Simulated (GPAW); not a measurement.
## Bi chain with one Ge atom in line: current against bias, fitted and tested on a withheld row

System: Bi chain with one Ge atom in line, 8 Bi and 1 Ge in the cell. Cell as run: a = 9.000, b = 9.000, c = 25.548 Å, angles 90.0, 90.0, 90.0°, 9 atoms. From the study “Ballistic transport through a Bi chain with one Ge atom in line, cheap and dear”.

Method: GPAW LCAO, PAW setups; Landauer transmission from Green's functions with principal layers (ASE), zero bias; GPAW LCAO, PAW setups; Landauer transmission from Green's functions with principal layers (ASE), zero bias (GPAW 26.7.0). Settings shared by all rows: DZP basis, PBE, grid spacing 0.2 Å, smearing width 0.1 eV, energies (-2, 2, 0.05) eV, broadening 0.0001 eV, 1×1×3 SCF mesh, 19 k-points along the leads, period 5.8 Å, temperature 300 K. The geometry was built from estimated bond lengths and not relaxed, so the numbers describe this model structure. Spin-orbit coupling is left out, which matters for the heavy atoms here. The currents use the zero-bias T(E) throughout, which holds only while the bias is small against the distance to the nearest feature.

Current through one cell, from the zero-bias transmission. not self-consistent under bias; the bias window is split evenly.

The table, with one value held back:

```tsv
bias (V)	current (μA)
0.1	22.5
0.2	44.9
0.5	?
1	223.1
1.5	331.5
2	435.7
```

**Question.** Choose a law, fit it, and give the withheld current (bias = 0.5 V).

**Law.** With a transmission fixed at zero bias and a window split evenly, the current is odd in the bias: the first term is the conductance and the next ones follow the change of the transmission across the window. In symbols, I = c1 V + c3 V³ + c5 V⁵, with current in μA.

**Fit.** Least squares on 5 rows gives c1 = 224.681, c3 = -1.5425 and c5 = -0.041307.

```tsv
bias (V)	computed	fit	computed − fit
0.1	22.5	22.47	0.03
0.2	44.9	44.92	-0.02
1	223.1	223.10	0.00
1.5	331.5	331.50	0.00
2	435.7	435.70	0.00
```

In this fit the linear term is a conductance of 2.9 G₀ (G₀ = 77.48 μS).

**Prediction.** At bias = 0.5 V the law predicts 112.15 μA. The computed value is 112.2 μA, within one unit of its last digit of the prediction. The row lies between fitted rows, so this is an interpolation. The miss is of the size of the rounding of the printed values.

Measured cost: 49 s on 1 thread of Intel Xeon Platinum 8259CL at 2.50GHz (Skylake/Cascade Lake), shared host (GPAW, transmission, PBE, LCAO, GeBi8, 9 atoms, k-mesh 1×1×3, basis dzp, transverse mesh 1×1).

[Logs are printed without paths, hosts, clocks, repeated set-up lines and the standing remarks that a program may print on its own settings, such as how far it seeks lower states.]

[Hosts, paths, dates, database ids (printed as entryN), source tags and the programs' standing remarks are cut or masked in the printed files.]
